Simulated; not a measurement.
# Simulated STM of Ir(331), part 2 of 3

What would an STM show on Ir(331) at several biases?

Plane-wave DFT, PBE, built-in PAW (the session's first sound run).

So far, work function, upper face (eV): step 2 (relaxing the slab) 5.08.

## (3) Images and spectra

This step: plane-wave DFT, PBE, built-in PAW; Tersoff-Hamann images.

In the Tersoff-Hamann model the current follows the density of the states between the Fermi level and the bias, at the tip's place. That density is a faint tail, so the mesh is dense, empty bands are added and converged tightly, and narrow windows give the spectrum.

input.yaml

```yaml
crystal:
  lattice:
    - [2.71529004, 0.0, 0.0]
    - [-1.35764502, 5.91783744, 0.0]
    - [0.0, 0.0, 25.8095641806]
  atoms:
    - { symbol: Ir, position: [0.05263158, 0.10526316, 0.3293352782] }
    - { symbol: Ir, position: [0.736842105, 0.47368421, 0.3634682226] }
    - { symbol: Ir, position: [0.42105263, 0.84210526, 0.3976011669] }
    - { symbol: Ir, position: [0.1080497361, 0.215567016, 0.4308267724] }
    - { symbol: Ir, position: [0.7931296812, 0.5853398584, 0.4664918265] }
    - { symbol: Ir, position: [0.4757574599, 0.9508193112, 0.5004921172] }
    - { symbol: Ir, position: [0.1569166801, 0.31333188, 0.5336578054] }
    - { symbol: Ir, position: [0.8426233424, 0.6846897078, 0.5681008425] }
    - { symbol: Ir, position: [0.5316271405, 0.0621098806, 0.6064485029] }
    - { symbol: Ir, position: [0.2143049545, 0.4272292784, 0.6363363822] }
    - { symbol: Ir, position: [0.8925964781, 0.7841867395, 0.6675695803] }
kpoints:
  mp_grid: { grid: [22, 10, 1] }
hamiltonian:
  xc: pbe
scf:
  occupations: { method: fermi_dirac, width: 0.05 }
  convergence: { dr2_threshold: 1.0e-09 }
  n_extra_bands: 23
efield:
  axis: 3
  dipole_correction: true
  ramp_position: 0.97
  ramp_width: 0.06
output:
  band_densities:
    - { e_range: [-0.05, 0] }
    - { e_range: [-0.4, 0] }
    - { e_range: [-1.2, 0] }
    - { e_range: [0, 0.05] }
    - { e_range: [0, 0.4] }
    - { e_range: [0, 1.2] }
    - { e_range: [-2.0, -1.8] }
    - { e_range: [-1.8, -1.6] }
    - { e_range: [-1.6, -1.4] }
    - { e_range: [-1.4, -1.2] }
    - { e_range: [-1.2, -1.0] }
    - { e_range: [-1.0, -0.8] }
    - { e_range: [-0.8, -0.6] }
    - { e_range: [-0.6, -0.4] }
    - { e_range: [-0.4, -0.2] }
    - { e_range: [-0.2, 0.0] }
    - { e_range: [0.0, 0.2] }
    - { e_range: [0.2, 0.4] }
    - { e_range: [0.4, 0.6] }
    - { e_range: [0.6, 0.8] }
    - { e_range: [0.8, 1.0] }
    - { e_range: [1.0, 1.2] }
    - { e_range: [1.2, 1.4] }
    - { e_range: [1.4, 1.6] }
    - { e_range: [1.6, 1.8] }
    - { e_range: [1.8, 2.0] }
  band_residual_tolerance: 0.0001
  dos: { projected: true, e_range: [-5, 4] }
  write_potential: true
  write_density: true
  volumetric_format: npy
```

The run is started by

```bash
dft run input.yaml --threads 4 --pin off --max-ram 6144MiB --backend cpu --events-out ev --progress --plain --runs-dir out
```

Numbers of over 12 decimals in the logs are rounded to 6 here.

The program printed:

```text
[...]
Crystal: 11 atoms, lattice volume = 414.725 Å³
Basis set: ecut = 420 eV, 8109 PW (Γ)
Bands: 117, of which v1, the nominal top of the filled ones, is band 94 counted from 1 (93 counted from 0)
Symmetry: 1 space group operations
[...]
k-points: 112 of 220 (time reversal used)
[...]
SCF iter   1: F=—  HF=-131282.907364 eV  |F-HF|=—  |Δ(HF+E_count)|=         —  Δρ=8.18e-3  dr2=2.59e0  ethr=1.77e-3  p=-0.011 e·Å  D=-4.60e-3 V/Å  ΔV_dip=0.12 eV  dr2_dipole=6.88e-1  V_vac-E_F(+/−)=4.87/4.75 eV  ⟨swp⟩=7.6  Hψ=54093  notcnv=0  defer=619
[...]
SCF iter  11: F=-131282.871799 eV  HF=-131282.871799 eV  |F-HF|=1.11e-9  |Δ(HF+E_count)|=   1.22e-9  Δρ=2.51e-7  dr2=3.45e-10  ethr=1.00e-12  p=0.003 e·Å  D=1.12e-3 V/Å  ΔV_dip=-0.03 eV  dr2_dipole=4.29e-13  V_vac-E_F(+/−)=5.07/5.10 eV  ⟨swp⟩=19.5  Hψ=51150  notcnv=0
SCF 1 converged in 11 iterations: F = -131282.871799 eV  dr2 = 3.45e-10
[...]
NSCF: frozen V_eff on 33 k-points
efield: sawtooth ramp at fractional position 0.9700 (kept from the solve that this one continues, or follows in the run), width 0.0600; the density the first Hamiltonian is built on has a dipole p = 0.003 e·Å; the dipole correction subtracts the counter field D = 1.12e-3 V/Å, which shifts the + side's vacuum level by -0.03 eV against the − side's; the planar-averaged density in the ramp window peaks in size at 4.3e-6 e/Å³
WARN: The output density's exchange-correlation potential varies sharply where the density is thin. Do not read a vacuum level from v_tot or v_xc, or from such a field of the output density. On a cell that repeats whose density bears no net charge and no dipole along the vacuum's axis use v_es (v_loc + v_h of the components); under efield.dipole_correction with no amplitude use v_es + v_field, which holds any externa [...]
SCF converged after 11 iterations
Free energy (F): -131282.871799 eV
[...]
Internal energy: -131282.762023 eV  (E = F + TS)
E sigma→0 (E₀):  -131282.816911 eV
Entropy (-TS):   -0.109776 eV (-9.980 meV/atom)
Fermi energy:    6.466877 eV
Dipole field:    D = 0.001118 V/Å  (p = 0.002563 e·Å, saw-weighted, corrected)
Work function:   Φ+ = 5.0715 eV   Φ− = 5.1004 eV
[...]
--- Band table (eV; the first three rows and the last of 112) ---
  k-point 0: bands = [... 90 lower, 5.5941, 5.9085, 6.0443, 6.0744, 6.2325, 6.6117, 6.7207, 6.8875, ... 19 higher]
  k-point 1: bands = [... 90 lower, 5.6843, 5.8981, 5.9191, 6.2221, 6.2326, 6.6120, 6.6681, 6.8724, ... 19 higher]
  k-point 2: bands = [... 90 lower, 5.6151, 5.9499, 5.9798, 6.0795, 6.3572, 6.4538, 6.5861, 6.7620, ... 19 higher]
  k-point 111: bands = [... 90 lower, 7.0922, 7.2117, 7.3412, 7.3589, 7.4580, 7.5147, 7.5631, 7.6623, ... 19 higher]
--- Band densities, each state counted as filled ---
  window                                       electrons  max residual (eV)  cut levels
  e_range: [-0.05, 0]                           0.690909             3.6e-6           0
  e_range: [-0.4, 0]                            5.427273             3.6e-6           0
  e_range: [-1.2, 0]                           15.645455             3.6e-6           0
  e_range: [0, 0.05]                            0.709091             5.2e-6           0
  e_range: [0, 0.4]                             5.463636             2.7e-5           0
  e_range: [0, 1.2]                            17.272727             3.5e-5           0
  e_range: [-2, -1.8]                           2.727273             2.7e-6           0
  e_range: [-1.8, -1.6]                         2.745455             2.6e-6           0
  e_range: [-1.6, -1.4]                         2.636364             2.6e-6           0
  e_range: [-1.4, -1.2]                         2.681818             2.5e-6           0
  e_range: [-1.2, -1]                           2.609091             2.5e-6           0
  e_range: [-1, -0.8]                           2.827273             2.6e-6           0
  e_range: [-0.8, -0.6]                         2.200000             2.7e-6           0
  e_range: [-0.6, -0.4]                         2.581818             2.7e-6           0
  e_range: [-0.4, -0.2]                         2.827273             2.7e-6           0
  e_range: [-0.2, 0]                            2.600000             3.6e-6           0
  e_range: [0, 0.2]                             2.481818             1.7e-5           0
  e_range: [0.2, 0.4]                           2.981818             2.7e-5           0
  e_range: [0.4, 0.6]                           2.781818             3.5e-5           0
  e_range: [0.6, 0.8]                           3.927273             3.4e-5           0
  e_range: [0.8, 1]                             2.854545             3.4e-5           0
  e_range: [1, 1.2]                             2.245455             3.2e-5           0
  e_range: [1.2, 1.4]                           1.872727             3.3e-5           0
  e_range: [1.4, 1.6]                           0.718182             2.4e-5           0
  e_range: [1.6, 1.8]                           0.690909             3.0e-5           0
  e_range: [1.8, 2]                             0.627273             3.5e-5           0
```

Elapsed: 4 min, on 4 threads of Intel Xeon Platinum 8488C (Sapphire Rapids), shared host; peak memory 5.2 GiB; 16 min of CPU time.

In the SCF lines HF is the Harris–Foulkes energy and dr2 the Hartree energy of the density residual, in eV; the loop may stop once dr2 is under the threshold and the program's other checks hold. Hψ counts applications of the Hamiltonian.

This step gave:

```yaml
energy_at_zero_smearing: -131282.8169 eV
work_function_upper_face: 5.071 eV
work_function_lower_face: 5.100 eV
dipole_along_the_normal: 0.002563 e·Å
decay_constant_at_minus_0p05_v: 1.235 Å⁻¹
decay_constant_at_minus_0p4_v: 1.253 Å⁻¹
decay_constant_at_minus_1p2_v: 1.284 Å⁻¹
decay_constant_at_plus_0p05_v: 1.190 Å⁻¹
decay_constant_at_plus_0p4_v: 1.158 Å⁻¹
decay_constant_at_plus_1p2_v: 1.151 Å⁻¹
step_between_the_vacuum_levels: -0.02887 eV
```

Tip height over the top atom over a1 and a2. Constant current at the density 4.484e-05 e/Å^3, sample bias +1.2 V.

Ten even steps from '_' (3.51 Å) to '@' (4.25 Å):
```
%%%%%%%%%%####################%%%%%%%%%%
%%%%%%%%%%%%%%%%%%%%%%%%%%%%%%%%%%%%%%%%
@@@@@@@@@@@@@@@@@@@@@@@@@@@@@@@@@@@@@@@@
@@@@@@@@@@@@@@@@@@@@@@@@@@@@@@@@@@@@@@@@
@@@@@@@@@@@@@@@@@@@@@@@@@@@@@@@@@@@@@@@@
@@@@@@@@@@@@@@@@@@@@@@@@@@@@@@@@@@@@@@@@
@@@@@@@@@@@@@@@@@@@@@@@@@@@@@@@@@@@@@@@@
%%%%%%%%%%%%%%%%%%%%%%%%%%%%%%%%%%%%%%%%
%%######################%%%%%%%%%%%%%%%%
************************################
++++++++++++++++++++++++++++++++++++++++
========================================
::::::::::::::::::::::----------------::
........................................
________________________________________
________________________________________
________________________________________
................____________________....
::::::::::::::::::::::::::::::::::::::::
----------------------------------------
++++++++++++++++==============++++++++++
****************************************
########################################
```
Columns: a1 from 0 to 0.95; rows upwards: a2 from 0 to 0.978.

Tip height over the top atom over a1 and a2. Constant current at the density 1.075e-06 e/Å^3, sample bias -0.05 V.

Ten even steps from '0' (3.56 Å) to '9' (4.22 Å):
```
77777777777777777777
88888888888888888888
99999999999999999999
99999999999999999999
99999999999999999999
99999999999999999999
99999999999999999999
98888888888888999999
88887777778888888888
77777666777777777777
66655555566666666666
44444444444455555554
33333333333333333333
22222222222222222222
11111111111111111111
00000000000000000000
00000000000000000000
00000000000000000000
12221111111111111111
33333333322222233333
44444444444444444444
66666665555555566666
77777777777777777777
```
Columns: a1 from 0 to 0.95; rows upwards: a2 from 0 to 0.978.

Tip height over the top atom over a1 and a2. Constant current at the density 7.519e-06 e/Å^3, sample bias -0.4 V.

Ten even steps from '_' (3.52 Å) to '@' (4.23 Å):
```
########################################
%%%%%%%%%%%%%%%%%%%%%%%%%%%%%%%%%%%%%%%%
@@@@@@@@@@@@@@@@@@@@@@@@@@@@@@@@@@@@@@@@
@@@@@@@@@@@@@@@@@@@@@@@@@@@@@@@@@@@@@@@@
@@@@@@@@@@@@@@@@@@@@@@@@@@@@@@@@@@@@@@@@
@@@@@@@@@@@@@@@@@@@@@@@@@@@@@@@@@@@@@@@@
@@@@@@@@@@@@@@@@@@@@@@@@@@@@@@@@@@@@@@@@
@@@@@@@@@@%%%%%%%%@@@@@@@@@@@@@@@@@@@@@@
%%%%%%%%%%%%%%%%%%%%%%%%%%%%%%%%%%%%%%%%
########################################
****************************************
++++++++++++++++++++++++++++++++++++++++
====------------========================
::::::::::::::::::::::::::::::::::::::::
........................................
________________________________________
________________________________________
________________________________________
........................................
::::::::::::::::::::::::::::::::::::::::
========================================
++++++++++++++++++++++++++++++++++++++++
##########**********************########
```
Columns: a1 from 0 to 0.95; rows upwards: a2 from 0 to 0.978.

Tip height over the top atom over a1 and a2. Constant current at the density 8.609e-04 e/Å^3, sample bias -1.2 V.

Values in Å, 12 rows by 16 columns, each cell a mean:
```
2.61 2.60 2.59 2.58 2.56 2.55 2.54 2.53 2.53 2.53 2.55 2.56 2.58 2.59 2.60 2.61
2.76 2.75 2.74 2.72 2.71 2.69 2.69 2.68 2.69 2.70 2.71 2.73 2.74 2.75 2.76 2.76
2.81 2.80 2.78 2.77 2.75 2.74 2.74 2.74 2.75 2.76 2.78 2.79 2.81 2.81 2.82 2.82
2.77 2.76 2.74 2.73 2.71 2.70 2.70 2.71 2.72 2.74 2.76 2.77 2.78 2.79 2.79 2.78
2.65 2.63 2.61 2.60 2.59 2.59 2.59 2.60 2.62 2.64 2.65 2.66 2.67 2.67 2.67 2.66
2.45 2.44 2.42 2.42 2.41 2.41 2.42 2.43 2.45 2.46 2.47 2.48 2.48 2.48 2.48 2.47
2.23 2.23 2.23 2.23 2.23 2.23 2.23 2.23 2.23 2.24 2.24 2.24 2.24 2.24 2.24 2.24
2.05 2.06 2.06 2.07 2.06 2.06 2.05 2.04 2.02 2.01 2.01 2.01 2.01 2.02 2.03 2.04
1.91 1.92 1.92 1.92 1.91 1.89 1.87 1.85 1.83 1.81 1.81 1.81 1.83 1.85 1.87 1.89
1.87 1.88 1.88 1.87 1.85 1.83 1.80 1.77 1.75 1.73 1.73 1.75 1.77 1.80 1.83 1.85
2.10 2.10 2.10 2.09 2.06 2.04 2.02 2.00 1.98 1.98 1.99 2.00 2.03 2.05 2.07 2.09
2.43 2.42 2.41 2.40 2.38 2.36 2.35 2.33 2.33 2.33 2.34 2.36 2.38 2.40 2.41 2.42
```
Columns: a1 from 0 to 0.95; rows upwards: a2 from 0 to 0.978.

Density over a1 and a2. Constant height 4 Å over the top atom, sample bias -0.4 V.

Ten even steps from '_' (0.26 × 1e-5 e/Å³) to '@' (1.39 × 1e-5 e/Å³):
```
++++++++++++++++++++++++++++++++++++++++
####********************************####
%%%%%%%%%%##################%%%%%%%%%%%%
@@@@@@@@%%%%%%%%%%%%%%%%%%%%@@@@@@@@@@@@
@@@@@@@@@@@@@@@@@@@@@@@@@@@@@@@@@@@@@@@@
@@@@@@@@@@@@@@@@@@@@@@@@@@@@@@@@@@@@@@@@
@@@@@@%%%%%%%%%%%%%%%%%%@@@@@@@@@@@@@@@@
%%%%%%##################%%%%%%%%%%%%%%%%
##************************##############
++++++++++++++++++++++++++++++++++++++++
======----------========================
::::::::::::::::::::::------------------
......................::::::::::::::::..
........................................
________________________________________
________________________________________
________________________________________
________________________________________
________________________________________
........................................
::::::::::::::::::..........::::::::::::
----------------------------------------
========================================
```
Columns: a1 from 0 to 0.95; rows upwards: a2 from 0 to 0.978.

Table of local density of states 4 A over the top atom by energy, zero at the Fermi level; values in e/(Å³ eV):

| energy (eV) | mean over the cell | over Ir (atom 11) |
| --- | --- | --- |
| -1.90 | 6.6e-6 | 1.0e-5 |
| -1.70 | 5.0e-6 | 7.5e-6 |
| -1.50 | 5.7e-6 | 8.3e-6 |
| -1.30 | 8.9e-6 | 1.3e-5 |
| -1.10 | 9.2e-6 | 1.4e-5 |
| -0.90 | 1.4e-5 | 2.4e-5 |
| -0.70 | 1.3e-5 | 2.3e-5 |
| -0.50 | 2.2e-5 | 4.1e-5 |
| -0.30 | 2.3e-5 | 4.2e-5 |
| -0.10 | 1.5e-5 | 2.7e-5 |
| -0.03 | 2.1e-5 | 3.9e-5 |
| 0.03 | 3.6e-5 | 6.5e-5 |
| 0.10 | 2.7e-5 | 4.7e-5 |
| 0.30 | 6.1e-5 | 1.2e-4 |
| 0.50 | 3.8e-5 | 6.7e-5 |
| 0.70 | 4.6e-5 | 8.9e-5 |
| 0.90 | 2.9e-5 | 5.3e-5 |
| 1.10 | 2.3e-5 | 4.2e-5 |
| 1.30 | 2.7e-5 | 4.8e-5 |
| 1.50 | 4.3e-5 | 8.0e-5 |
| 1.70 | 1.0e-4 | 1.8e-4 |
| 1.90 | 1.0e-4 | 1.5e-4 |

States from -1.2 to 0 eV. The planar mean of the window's density by height over the top atom:

| height over the top atom (Å) | planar mean of the window's density (e/Å³) |
| --- | --- |
| 1.50 | 0.0103 |
| 1.75 | 0.00563 |
| 2.00 | 0.00302 |
| 2.25 | 0.00161 |
| 2.50 | 8.6e-4 |
| 2.75 | 4.6e-4 |
| 3.00 | 2.4e-4 |
| 3.25 | 1.3e-4 |
| 3.50 | 6.8e-5 |
| 3.75 | 3.6e-5 |
| 4.00 | 1.9e-5 |
| 4.25 | 1.0e-5 |
| 4.50 | 5.2e-6 |
| 4.75 | 2.7e-6 |
| 5.00 | 1.4e-6 |
| 5.25 | 7.5e-7 |
| 5.50 | 4.0e-7 |
| 5.75 | 2.1e-7 |
| 6.00 | 1.1e-7 |
| 6.25 | 5.8e-8 |
| 6.50 | 3.1e-8 |
| 6.75 | 1.6e-8 |
| 7.00 | 8.7e-9 |

Projected DOS per atom over height of the atomic layer and energy from the Fermi level. Layers: Ir Ir Ir Ir Ir Ir Ir Ir Ir Ir Ir from below.

Ten even steps from '_' (0.16 states/eV) to '@' (2.08 states/eV), each cell a mean:
```
______________________
______________________
______________________
______________________
______________________
______________________
::::::::--::::::::::::
++++++**********++++++
##******++**++**++****
##**==++------====****
@@**====----======++%%
##**==----------==++**
%%**==--==========++##
%%++======++++====++##
%%++==----------==++%%
++++==----------==++**
@@##++++========++**%%
%%%%##********++##%%##
**##****######****##**
--==**==++**++++**++==
++++**++++**++++**++++
--++++====++++--**==++
```
Columns: height of the atomic layer (Å) from 8.5 to 17.2 (not evenly spaced); rows upwards: energy from the Fermi level (eV) from -4.97 to 3.92.

Band density in the cb plane at fractional x = 0.108, with atoms of Ir within 0.2 Å of it.

Ten steps, logarithmic in the rise over the least value, from '0' (0.00 × 1e-2 Å⁻³) to '9' (3.06 × 1e-2 Å⁻³), each cell a mean:
```
01245775422332112344321123332356653210000000
01124443235543212444333333224678864210000000
00112222345664212333335554225778864310000000
00011112234564323332246775325777764310000000
00001122233443344542246776313665654210000000
00001233333322456642136665322334443210000000
00012344454312456542124543355433332100000000
00012344555311344432333323688864321100000000
00011234554212222234566424899986431000000000
00112222333245542146788634789997531000000000
01123333212478774247888633578887531000000000
01245666522588886346888631345665421000000000
12367899842688886336777521122333211000000000
12468999962578885213554222222222211000000000
12468999972367764212221123443222221100000000
02357998851234433233221123443234442100000000
```
Columns run along c (16.0 Å, from fractional 0.24 to 0.86 of the cell), rows up along b (6.1 Å). Atoms in or near the plane, at fractional coordinates: Ir at (0.33, 0.11), Ir at (0.43, 0.22), Ir at (0.53, 0.31).

Band density in the cb plane at fractional x = 0.108, with atoms of Ir within 0.2 Å of it.

Ten steps, logarithmic in the rise over the least value, from '0' (0.00 Å⁻³) to '9' (0.24 Å⁻³), each cell a mean:
```
01245776432332112455421123322456653210000000
01124443335554212444333333225678764210000000
00112222346665312333335554226888864210000000
00011122345654333332246776325887864310000000
00001122334443445542257776414666654210000000
00001233333333456642246765322344443210000000
00011344444312456642134543355433332100000000
00012345555311344432333323677765321100000000
00012334554322322234665424798886421000000000
00112223333245542136887534788887531000000000
01123433212468864247888633567886421000000000
01245676522588875346888632245665321000000000
12357899852588886335777521122333210000000000
12468999962478885213454322222222211000000000
12468999972357764212221123443223221000000000
12357998852234432233321124443334432100000000
```
Columns run along c (16.0 Å, from fractional 0.24 to 0.86 of the cell), rows up along b (6.1 Å). Atoms in or near the plane, at fractional coordinates: Ir at (0.33, 0.11), Ir at (0.43, 0.22), Ir at (0.53, 0.31).

(Continued in part 3 of 3.)

[Logs are printed without paths, hosts, clocks, repeated set-up lines and the standing remarks that a program may print on its own settings, such as how far it seeks lower states.]

[Hosts, paths, dates, database ids (printed as entryN), source tags and the programs' standing remarks are cut or masked in the printed files.]
